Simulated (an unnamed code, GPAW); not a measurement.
# Geometry or basis: what sets the conductance of pentane-1,5-dithiol between two Al chains

Aim: the conductance of pentane-1,5-dithiol between two Al chains after relaxation, and whether geometry, basis or functional moves it most.

Main program and level: GPAW 26.7.0 and the unnamed code; unnamed-code plane waves; relaxation of the junction with the lead ends held; PAW set soft_1, in the first sound run; inputs show where later runs differ.

Most raw output is cut from this account.

### 1. Set-up

The cell holds 31 atoms: 14 Al, 2 S, 10 H and 5 C. Cell: a = 11.842 Å, b = 12.165 Å, c = 39.615 Å, α = 90.0°, β = 90.0°, γ = 90.0°. Regions: left lead, 7 atoms (7 Al); channel, 17 atoms (2 S, 10 H and 5 C); right lead, 7 atoms (7 Al). Vacuum lies along a and b. The structure is stacked along c, and the current runs across the ab planes.

### 2. Relaxation

Transmission follows bond lengths closely, so the atoms between the held lead ends are relaxed first, from a slightly shaken start that lets symmetry break.

File input.yaml:

```yaml
crystal:
  lattice:
    - [11.8419001527, 0.0, 0.0]
    - [0.0, 12.1652905328, 0.0]
    - [0.0, 0.0, 39.6146398081]
  atoms:
    - { symbol: Al, position: [0.5, 0.5, 0.0302918317] }
    - { symbol: Al, position: [0.5, 0.5, 0.090875495] }
    - { symbol: Al, position: [0.5, 0.5, 0.1514591583] }
    - { symbol: Al, position: [0.5, 0.5, 0.2120428216] }
    - { symbol: Al, position: [0.5, 0.5, 0.2726264849] }
    - { symbol: Al, position: [0.4989985527, 0.5006508226, 0.3336699238] }
    - { symbol: Al, position: [0.4975371525, 0.5018930849, 0.3939869659] }
    - { symbol: S, position: [0.5859277654, 0.3401294972, 0.3995600264] }
[... 19 atom lines left out ...]
    - { symbol: Al, position: [0.5, 0.5, 0.7879571784] }
    - { symbol: Al, position: [0.5, 0.5, 0.8485408417] }
    - { symbol: Al, position: [0.5, 0.5, 0.909124505] }
    - { symbol: Al, position: [0.5, 0.5, 0.9697081683] }
kpoints:
  mp_grid: { grid: [1, 1, 2] }
hamiltonian:
  xc: pbe
  pseudopotentials: { kind: paw, paw: { folder: soft_1 } }
scf:
  occupations: { method: fermi_dirac, width: 0.1 }
relax:
  f_tol: 0.03
  max_steps: 80
  constraints: [{ sites: [0, 1, 2, 3, 4, 26, 27, 28, 29, 30] }]
```

Launch:

```bash
dft run input.yaml --threads 4 --pin off --max-ram 8192MiB --backend cpu --events-out ev --progress --plain --runs-dir out
```

Elapsed: 12 min, on 4 threads of Arm Neoverse V2, shared host; peak memory 5.5 GiB; 46 min of CPU time.

Step by step (22 of 52):

| step | energy less that of the first step (eV) | largest force component (eV/Å) |
| --- | --- | --- |
| 1 | 0.0000 | 2.2033 |
| 3 | -1.0500 | 0.4649 |
| 6 | -1.2742 | 0.0733 |
| 8 | -1.3561 | 0.1224 |
| 11 | -1.5139 | 0.2240 |
| 13 | -1.6466 | 0.1453 |
| 16 | -1.8292 | 0.0761 |
| 18 | -1.9015 | 0.1114 |
| 20 | -1.9790 | 0.0944 |
| 23 | -2.0970 | 0.0739 |
| 25 | -2.1753 | 0.0580 |
| 28 | -2.2822 | 0.0834 |
| 30 | -2.3472 | 0.1717 |
| 33 | -2.4170 | 0.2727 |
| 35 | -2.4508 | 0.2714 |
| 37 | -2.4741 | 0.1801 |
| 40 | -2.4911 | 0.1133 |
| 42 | -2.4932 | 0.0360 |
| 45 | -2.4956 | 0.0371 |
| 47 | -2.4969 | 0.0102 |
| 50 | -2.4975 | 0.0417 |
| 52 | -2.4977 | 0.0102 |

Relaxation steps 41, 48 were tried and not accepted.

The atoms that moved most (Å):

| atom | dx | dy | dz | length |
| --- | --- | --- | --- | --- |
| H23 | -3.436 | 1.314 | 0.065 | 3.679 |
| H15 | -3.416 | 1.295 | -0.019 | 3.653 |
| H9 | -3.402 | 1.242 | -0.102 | 3.623 |
| H22 | -1.697 | 2.764 | 0.075 | 3.244 |
| H17 | -1.688 | 2.769 | -0.001 | 3.243 |
| H10 | -1.654 | 2.765 | -0.067 | 3.222 |
| C16 | -1.994 | 1.426 | 0.025 | 2.452 |
| C21 | -1.975 | 1.445 | 0.068 | 2.448 |

Final coordinates:

```cif
data_structure
_symmetry_space_group_name_H-M 'P 1'
_symmetry_Int_Tables_number 1
_cell_length_a 11.8419
_cell_length_b 12.1653
_cell_length_c 39.6146
_cell_angle_alpha 90.000
_cell_angle_beta 90.000
_cell_angle_gamma 90.000
_cell_volume 5706.89
loop_
_atom_site_label
_atom_site_type_symbol
_atom_site_fract_x
_atom_site_fract_y
_atom_site_fract_z
_atom_site_occupancy
Al1 Al 0.50000 0.50000 0.03029 1
Al2 Al 0.50000 0.50000 0.09088 1
Al3 Al 0.50000 0.50000 0.15146 1
Al4 Al 0.50000 0.50000 0.21204 1
Al5 Al 0.50000 0.50000 0.27263 1
Al6 Al 0.51420 0.65003 0.31629 1
Al7 Al 0.49905 0.47962 0.35260 1
S8 S 0.48807 0.36612 0.39715 1
H9 H 0.43559 0.51931 0.43409 1
H10 H 0.58406 0.49604 0.43451 1
C11 C 0.50120 0.45568 0.43523 1
C12 C 0.48887 0.38669 0.46749 1
H13 H 0.40621 0.34521 0.46724 1
H14 H 0.55303 0.32117 0.46737 1
H15 H 0.43624 0.52111 0.50000 1
C16 C 0.50055 0.45553 0.50000 1
H17 H 0.58319 0.49736 0.50000 1
H18 H 0.55309 0.32117 0.53261 1
H19 H 0.40626 0.34517 0.53276 1
C20 C 0.48890 0.38667 0.53251 1
C21 C 0.50124 0.45564 0.56477 1
H22 H 0.58408 0.49604 0.56549 1
H23 H 0.43560 0.51924 0.56592 1
S24 S 0.48823 0.36604 0.60284 1
Al25 Al 0.49894 0.47992 0.64730 1
Al26 Al 0.51346 0.65012 0.68372 1
Al27 Al 0.50000 0.50000 0.72737 1
Al28 Al 0.50000 0.50000 0.78796 1
Al29 Al 0.50000 0.50000 0.84854 1
Al30 Al 0.50000 0.50000 0.90912 1
Al31 Al 0.50000 0.50000 0.96971 1
```

This step gave:

```yaml
free_energy: -10721.3564 eV
smearing_term_ts: 0.5542 eV
symmetry_operations: 1
```

The relaxation lowered the energy of the cell by 2.50 eV.

### 3. Plane-wave reference (PBE)

Plane waves give the reference curve, free of the bias of atom-centred orbitals.

This step: unnamed-code plane waves; Landauer transmission by layers, zero bias; PAW set soft_1 (unnamed code).

File input.yaml:

```yaml
crystal:
  lattice:
    - [11.8419001527, 0.0, 0.0]
    - [0.0, 12.1652905328, 0.0]
    - [0.0, 0.0, 39.6146398081]
  atoms:
    - { symbol: Al, position: [0.5, 0.5, 0.0302918317] }
    - { symbol: Al, position: [0.5, 0.5, 0.090875495] }
    - { symbol: Al, position: [0.5, 0.5, 0.1514591583] }
    - { symbol: Al, position: [0.5, 0.5, 0.2120428216] }
    - { symbol: Al, position: [0.5, 0.5, 0.2726264849] }
    - { symbol: Al, position: [0.5142049358, 0.6500311554, 0.316285184] }
    - { symbol: Al, position: [0.4990518175, 0.4796216596, 0.352601652] }
    - { symbol: S, position: [0.4880707169, 0.3661220439, 0.3971498568] }
[... 19 atom lines left out ...]
    - { symbol: Al, position: [0.5, 0.5, 0.7879571784] }
    - { symbol: Al, position: [0.5, 0.5, 0.8485408417] }
    - { symbol: Al, position: [0.5, 0.5, 0.909124505] }
    - { symbol: Al, position: [0.5, 0.5, 0.9697081683] }
kpoints:
  mp_grid: { grid: [1, 1, 2] }
hamiltonian:
  xc: pbe
  pseudopotentials: { kind: paw, paw: { folder: soft_1 } }
scf:
  occupations: { method: fermi_dirac, width: 0.1 }
output:
  transmission:
    leads: [[0, 1]]
    e_range: [-2, 2]
    de: 0.025
    kmesh: [1, 1]
    reduced_basis: true
  write_potential: true
  write_density: true
  volumetric_format: npy
  elf: true
```

Run time: 3.6 h. Hardware: 4 threads; peak memory 6.8 GiB; 13 h of CPU time.

Numbers from this step:

```yaml
lead_level: 0 eV from the Fermi level
transmission_at_the_fermi_level_one_spin: 2.98e-5
open_channels_of_the_lead_at_the_fermi_level_one_spin: 2
step_of_the_potential_along_the_lead: 26.9 meV
offset_of_the_lead: 0 Å
filling_of_the_lead_less_its_bulk_value_in_size: 21.2 meV
conductance: 2.95e-5 G₀
```

One spin. Transmission, zone mean against energy, zero at the Fermi level:

| energy (eV) | transmission, zone mean |
| --- | --- |
| -2.000 | 1.1e-4 |
| -1.900 | 1.5e-7 |
| -1.800 | 1.4e-8 |
| -1.700 | 4.8e-6 |
| -1.600 | 1.7e-4 |
| -1.500 | 0.827 |
| -1.400 | 0.00149 |
| -1.300 | 2.1e-5 |
| -1.200 | 0 |
| -1.100 | 0 |
| -1.000 | 0 |
| -0.900 | 0 |
| -0.800 | 0 |
| -0.700 | 0 |
| -0.600 | 0 |
| -0.500 | 0 |
| -0.400 | 3.4e-7 |
| -0.300 | 1.8e-5 |
| -0.200 | 2.8e-5 |
| -0.100 | 3.1e-5 |
| 0.000 | 3.0e-5 |
| 0.100 | 2.5e-5 |
| 0.200 | 1.9e-5 |
| 0.300 | 1.4e-5 |
| 0.400 | 8.7e-6 |
| 0.500 | 4.6e-6 |
| 0.600 | 2.1e-6 |
| 0.700 | 1.7e-6 |
| 0.800 | 2.2e-6 |
| 0.900 | 1.6e-6 |
| 1.000 | 6.3e-5 |
| 1.100 | 9.1e-4 |
| 1.200 | 0.0107 |
| 1.300 | 0.111 |
| 1.400 | 0.333 |
| 1.500 | 0.202 |
| 1.600 | 0.0830 |
| 1.700 | 0.0397 |
| 1.800 | 0.0228 |
| 1.900 | 0.0150 |
| 2.000 | 0.0108 |

One spin. The open channels, zone mean by energy, zero at the Fermi level:

energy (eV), open channels, zone mean and a bar:
```
   -2.000       1.00 ##########
   -1.900       1.00 ##########
   -1.800       1.00 ##########
   -1.700       1.00 ##########
   -1.600       1.00 ##########
   -1.500       1.00 ##########
   -1.400       1.00 ##########
   -1.300       1.00 ##########
   -1.200       0.00 
   -1.100       0.00 
   -1.000       0.00 
   -0.900       0.00 
   -0.800       0.00 
   -0.700       0.00 
   -0.600       0.00 
   -0.500       0.00 
   -0.400       2.00 ####################
   -0.300       2.00 ####################
   -0.200       2.00 ####################
   -0.100       2.00 ####################
    0.000       2.00 ####################
    0.100       2.00 ####################
    0.200       2.00 ####################
    0.300       2.00 ####################
    0.400       2.00 ####################
    0.500       2.00 ####################
    0.600       2.00 ####################
    0.700       2.00 ####################
    0.800       2.00 ####################
    0.900       2.00 ####################
    1.000       3.00 ##############################
    1.100       3.00 ##############################
    1.200       3.00 ##############################
    1.300       3.00 ##############################
    1.400       3.00 ##############################
    1.500       3.00 ##############################
    1.600       3.00 ##############################
    1.700       3.00 ##############################
    1.800       3.00 ##############################
    1.900       3.00 ##############################
    2.000       3.00 ##############################
```

Crystal 0, spin -, k parallel (0, 0); distinct values, listed up to 1.5 1/Å. The Im kz of the slowest decaying states by energy, zero at the Fermi level:

| energy (eV) | decay 1 (Å⁻¹) | decay 2 (Å⁻¹) | decay 3 (Å⁻¹) | decay 4 (Å⁻¹) |
| --- | --- | --- | --- | --- |
| -2.000 | 0.669 | 0.671 | 1.18 | 1.27 |
| -1.800 | 0.626 | 0.627 | 1.16 | 1.25 |
| -1.600 | 0.579 | 0.581 | 1.13 | 1.23 |
| -1.400 | 0.529 | 0.530 | 1.11 | 1.21 |
| -1.200 | 0.0390 | 0.472 | 0.474 | 1.09 |
| -1.000 | 0.0801 | 0.408 | 0.411 | 1.06 |
| -0.800 | 0.101 | 0.333 | 0.335 | 1.04 |
| -0.600 | 0.113 | 0.233 | 0.237 | 1.01 |
| -0.400 | 0.119 | 0.985 | 1.09 | 1.12 |
| -0.200 | 0.121 | 0.959 | 1.07 | 1.10 |
| 0.000 | 0.119 | 0.931 | 1.04 | 1.08 |
| 0.200 | 0.113 | 0.902 | 1.02 | 1.05 |
| 0.400 | 0.101 | 0.873 | 0.990 | 1.03 |
| 0.600 | 0.0834 | 0.842 | 0.963 | 1.00 |
| 0.800 | 0.0529 | 0.810 | 0.935 | 0.974 |
| 1.000 | 0.777 | 0.906 | 0.946 | 0.985 |
| 1.200 | 0.742 | 0.877 | 0.918 | 0.958 |
| 1.400 | 0.706 | 0.846 | 0.889 | 0.930 |
| 1.600 | 0.667 | 0.815 | 0.859 | 0.901 |
| 1.800 | 0.626 | 0.782 | 0.828 | 0.871 |
| 2.000 | 0.583 | 0.747 | 0.795 | 0.840 |

Crystal 0, spin -, k parallel (0, 0). Table of Re kz of states that move upwards by energy, zero at the Fermi level:

| energy (eV) | channel 1 (Å⁻¹) | channel 2 (Å⁻¹) | channel 3 (Å⁻¹) |
| --- | --- | --- | --- |
| -2.000 | 1.13 | - | - |
| -1.900 | 1.15 | - | - |
| -1.800 | 1.16 | - | - |
| -1.700 | 1.18 | - | - |
| -1.600 | 1.20 | - | - |
| -1.500 | 1.22 | - | - |
| -1.400 | 1.24 | - | - |
| -1.300 | 1.27 | - | - |
| -1.200 | - | - | - |
| -1.100 | - | - | - |
| -1.000 | - | - | - |
| -0.900 | - | - | - |
| -0.800 | - | - | - |
| -0.700 | - | - | - |
| -0.600 | - | - | - |
| -0.500 | - | - | - |
| -0.400 | 0.00683 | 0.0431 | - |
| -0.300 | 0.168 | 0.173 | - |
| -0.200 | 0.237 | 0.241 | - |
| -0.100 | 0.291 | 0.294 | - |
| 0.000 | 0.335 | 0.338 | - |
| 0.100 | 0.375 | 0.377 | - |
| 0.200 | 0.411 | 0.413 | - |
| 0.300 | 0.444 | 0.446 | - |
| 0.400 | 0.474 | 0.476 | - |
| 0.500 | 0.503 | 0.505 | - |
| 0.600 | 0.530 | 0.532 | - |
| 0.700 | 0.556 | 0.558 | - |
| 0.800 | 0.581 | 0.583 | - |
| 0.900 | 0.605 | 0.606 | - |
| 1.000 | -1.26 | 0.628 | 0.629 |
| 1.100 | -1.24 | 0.650 | 0.651 |
| 1.200 | -1.22 | 0.671 | 0.672 |
| 1.300 | -1.20 | 0.692 | 0.693 |
| 1.400 | -1.19 | 0.712 | 0.713 |
| 1.500 | -1.17 | 0.731 | 0.733 |
| 1.600 | -1.16 | 0.750 | 0.752 |
| 1.700 | -1.15 | 0.769 | 0.770 |
| 1.800 | -1.13 | 0.787 | 0.788 |
| 1.900 | -1.12 | 0.805 | 0.806 |
| 2.000 | -1.11 | 0.822 | 0.823 |

The electrostatic potential energy of an electron (with the applied field's), less the Fermi level, planar mean oscillates, so the rows of the table below give means over windows of 1 Å about each position, cut where the curve ends. Its first 14 maxima inside the range that stand out by 2 % of the span (Å: eV): 2.3: 4.02, 4.8: 4.02, 7.2: 3.98, 9.5: 3.95, 11.6: 3.58, 15.0: 3.68, 16.6: 3.66, 17.9: 3.53, 19.2: 3.49, 20.4: 3.49, 21.7: 3.53, 23.0: 3.66, 24.6: 3.67, 28.0: 3.58. Its first 14 minima: 0.9: 3.65, 3.4: 3.65, 6.3: 3.63, 8.7: 3.59, 11.3: 3.53, 13.2: 3.26, 15.7: 3.33, 17.2: 3.06, 18.5: 2.98, 19.8: 2.96, 21.1: 2.98, 22.4: 3.06, 23.9: 3.33, 26.4: 3.27.

Electrostatic potential energy of an electron (with the applied field's), less the Fermi level, planar mean against z; means over each step:

| z (Å) | electrostatic potential energy of an electron (with the applied field's), less the Fermi level, planar mean (eV) |
| --- | --- |
| 0 | 3.94 |
| 1 | 3.68 |
| 2 | 3.86 |
| 3 | 3.78 |
| 4 | 3.72 |
| 5 | 3.91 |
| 6 | 3.65 |
| 7 | 3.88 |
| 8 | 3.66 |
| 9 | 3.72 |
| 10 | 3.79 |
| 11 | 3.57 |
| 12 | 3.53 |
| 13 | 3.35 |
| 14 | 3.45 |
| 15 | 3.56 |
| 16 | 3.42 |
| 17 | 3.31 |
| 18 | 3.32 |
| 19 | 3.29 |
| 20 | 3.19 |
| 21 | 3.19 |
| 22 | 3.31 |
| 23 | 3.47 |
| 24 | 3.39 |
| 25 | 3.58 |
| 26 | 3.37 |
| 27 | 3.45 |
| 28 | 3.55 |
| 29 | 3.61 |
| 30 | 3.87 |
| 31 | 3.62 |
| 32 | 3.80 |
| 33 | 3.76 |
| 34 | 3.70 |
| 35 | 3.92 |
| 36 | 3.66 |
| 37 | 3.91 |
| 38 | 3.73 |
| 39 | 3.77 |

The valence density, planar mean oscillates, so the rows of the table below give means over windows of 1 Å about each position, cut where the curve ends. Its first 14 maxima inside the range that stand out by 2 % of the span (Å: e/Å³): 2.3: 0.00990, 4.7: 0.00992, 7.0: 0.00990, 9.4: 0.00976, 11.7: 0.0143, 13.2: 0.0143, 15.6: 0.0280, 17.2: 0.0392, 18.5: 0.0395, 19.8: 0.0395, 21.1: 0.0395, 22.4: 0.0392, 24.1: 0.0280, 26.4: 0.0143. Its first 14 minima: 1.2: 0.00707, 3.5: 0.00712, 6.0: 0.00715, 8.4: 0.00705, 10.4: 0.00832, 12.5: 0.0120, 14.1: 0.0105, 16.6: 0.0233, 17.9: 0.0256, 19.2: 0.0259, 20.4: 0.0259, 21.7: 0.0256, 23.0: 0.0233, 25.5: 0.0105.

The valence density, planar mean by z; means over each step:

z (Å), valence density, planar mean (e/Å³) and a bar from the least value:
```
        0     0.0097 ##
        1     0.0077 
        2     0.0092 ##
        3     0.0087 #
        4     0.0082 #
        5     0.0096 ##
        6     0.0076 
        7     0.0096 ##
        8     0.0080 #
        9     0.0088 #
       10     0.0091 ##
       11     0.0105 ###
       12     0.0133 #######
       13     0.0134 #######
       14     0.0114 ####
       15     0.0203 ###############
       16     0.0262 ######################
       17     0.0321 ############################
       18     0.0307 ###########################
       19     0.0310 ###########################
       20     0.0332 ##############################
       21     0.0336 ##############################
       22     0.0316 ############################
       23     0.0273 #######################
       24     0.0269 ######################
       25     0.0144 ########
       26     0.0126 ######
       27     0.0127 ######
       28     0.0133 #######
       29     0.0090 ##
       30     0.0095 ##
       31     0.0078 
       32     0.0090 ##
       33     0.0089 #
       34     0.0081 #
       35     0.0096 ##
       36     0.0076 
       37     0.0095 ##
       38     0.0082 #
       39     0.0086 #
```

ELF in the cb plane at fractional x = 0.499, with atoms of Al and S and C within 0.2 Å of it. It is the smooth field of the valence electrons, not physical close to the nuclei.

Ten even steps from '0' (0.00) to '9' (0.96), each cell a mean:
```
00000000000000000000000000000000000000000000
00000000111100000000000000000000000000000000
00000123444321100000000000000000000000000000
00001356777754210000000000000000000000000001
00013578999987531000000000000000000000000012
00014799999998642100000000000000000000000013
00025899999998753100000000000000000000000124
00026898554899864200000000000000000000000146
21136898331799886200000000000000000000000147
65446999524899986100012100001221000122100048
88733688656899974100245420014552001355300036
99824258767744334211367631036764102567520133
99942268878725147644541354464136435423544566
99874688889831589867863797698369758844886789
77655677777633688414875773167567316766861278
33322344544211367425741256663125666312763367
11000111211000157899840147862014786202799986
00000000000000136888730024530002453001689874
00000000000000013566410001110000110000356542
00000000000000001222100000000000000000122210
00000000000000000000000000000000000000000000
00000000000000000000000000000000000000000000
00000000000000000000000000000000000000000000
00000000000000000000000000000000000000000000
```
Columns run along c (16.0 Å, from fractional 0.23 to 0.64 of the cell), rows up along b (12.2 Å). Atoms in or near the plane, at fractional coordinates: Al at (0.27, 0.50), Al at (0.32, 0.65), Al at (0.35, 0.48), S at (0.40, 0.37), C at (0.44, 0.46), C at (0.47, 0.39), C at (0.50, 0.46), C at (0.53, 0.39), C at (0.56, 0.46), S at (0.60, 0.37).

Electrostatic potential energy in the cb plane at fractional x = 0.499, with atoms of Al and S and C within 0.2 Å of it. With pseudopotentials it is smooth inside the atoms' cores, unlike the true potential.

Ten even steps from '0' (-40 eV) to '9' (1 eV), each cell a mean:
```
99999999999999999999999999999999999999999999
99999999999999999999999999999999999999999999
99999999999999999999999999999999999999999999
99999999999999999999999999999999999999999999
99999999999999999999999999999999999999999999
99999999988999999999999999999999999999999999
99999998656789999999999999999999999999999999
99999985676579999999999999999999999999999999
99999985797579999999999999999999999999999999
89988886555688999999999999999999999999999999
78755567877766678999999999999999999999999998
57569956898567657999865689987568998755899986
67658757998579857888610058871004887100488885
88865578998655566434610143242014324200454466
99988899999877773000376730016674001666600016
99999999999999983000489863258997325898600016
99999999999999997435899998899999889999864468
99999999999999999999999999999999999999999999
99999999999999999999999999999999999999999999
99999999999999999999999999999999999999999999
99999999999999999999999999999999999999999999
99999999999999999999999999999999999999999999
99999999999999999999999999999999999999999999
99999999999999999999999999999999999999999999
```
Columns run along c (16.0 Å, from fractional 0.23 to 0.64 of the cell; values clipped at the 3rd and 97th percentile), rows up along b (12.2 Å). Atoms in or near the plane, at fractional coordinates: Al at (0.27, 0.50), Al at (0.32, 0.65), Al at (0.35, 0.48), S at (0.40, 0.37), C at (0.44, 0.46), C at (0.47, 0.39), C at (0.50, 0.46), C at (0.53, 0.39), C at (0.56, 0.46), S at (0.60, 0.37).

Valence density in the cb plane at fractional x = 0.499, with atoms of Al and S and C within 0.2 Å of it. It is the smooth field of the valence electrons, not physical close to the nuclei.

Ten steps, logarithmic in the rise over the least value, from '0' (0.0 e/Å³) to '9' (1.7 e/Å³), each cell a mean:
```
00000000000000000000000000000000000000000000
00000000000000000000000000000000000000000000
00000000000000000000000000000000000000000000
00000000000000000000000000000000000000000000
00000000000000000000000000000011121110000000
00000000000000000000000000001123333321000000
00000000000000000000000000012344555432100000
00000000000000000000000000112455444543211100
10000000000000000000000001123455434554322222
21011221101122210012221011234566555665444444
22124554222455432235543212345666555665455555
43357887544688754468875434444455555553356664
66678999767899976789997666654345555554456665
88889999999999999999998888875444444444455555
98898888999988899998889888875433332333333333
88887556899755689975568888864221111111111111
78875334676532467753357888642100000000000000
45543212333211233321124555421000000000000000
12221000111000011100011222100000000000000000
00000000000000000000000000000000000000000000
00000000000000000000000000000000000000000000
00000000000000000000000000000000000000000000
00000000000000000000000000000000000000000000
00000000000000000000000000000000000000000000
```
Columns run along c (16.0 Å, from fractional 0.38 to 0.79 of the cell), rows up along b (12.2 Å). Atoms in or near the plane, at fractional coordinates: S at (0.40, 0.37), C at (0.44, 0.46), C at (0.47, 0.39), C at (0.50, 0.46), C at (0.53, 0.39), C at (0.56, 0.46), S at (0.60, 0.37), Al at (0.65, 0.48), Al at (0.68, 0.65), Al at (0.73, 0.50).

The largest of the program's own error estimates on the conductance is 6.3 %. T at the Fermi level is 3.0e-5; the potential still steps by 26.9 meV from one lead period to the next, more than the program accepts for a lead, so the cell is too short for a firm reference, and the program's own error estimates apply.

(Continued in part 2 of 3.)

[Logs are printed without paths, hosts, clocks, repeated set-up lines and the standing remarks that a program may print on its own settings, such as how far it seeks lower states.]

[Hosts, paths, dates, database ids (printed as entryN), source tags and the programs' standing remarks are cut or masked in the printed files.]
